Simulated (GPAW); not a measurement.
Entries from a set of simulations; values are calculated unless marked as measured.

```
STM contrast on 1T-PbSeTe monolayer
1.0
     4.03420    0.00000    0.00000
    -2.01710    3.49373    0.00000
     0.00000    0.00000   21.71220
Te Pb Se
1 1 1
Direct
  0.66667 0.33333 0.41451
  0.00000 0.00000 0.51018
  0.33333 0.66667 0.58548
# method: GPAW, PAW setups; slab in vacuum (and 1 further level or step)
# program: GPAW 26.7.0
# settings of one run: mode pw, cutoff 400 eV, PBE, k mesh (9, 9), fermi-dirac smearing, smearing width 0.05 eV, nbands 200, dipole on, probe 6.8 Å, height 3 Å, vac 9 Å, STM (-1.5, 2) V
# cost: 3 runs, 8.8 min in all on 1 thread of INTEL XEON PLATINUM 8581C at 2.10GHz (Emerald Rapids), shared host (the runs of this entry)
# notes: The images are of Tersoff-Hamann type: an s-wave tip, no tip-sample forces, heights closer than in a microscope. The relaxation of atoms and cell ran in a fully periodic cell without the dipole layer, so the atoms of this polar layer felt a small spurious field. The layer’s cell and atoms come from the relaxation; spin-orbit coupling and temperature are left out.
# work function, upper and lower face: 5.620 and 5.276 eV
# dipole along the normal: -0.0270 e Å
# corrugation at -1.5 V: 0.501 Å
# corrugation at 2 V: 0.488 Å
```

[Logs are printed without paths, hosts, clocks, repeated set-up lines and the standing remarks that a program may print on its own settings, such as how far it seeks lower states.]

[Hosts, paths, dates, database ids (printed as entryN), source tags and the programs' standing remarks are cut or masked in the printed files.]
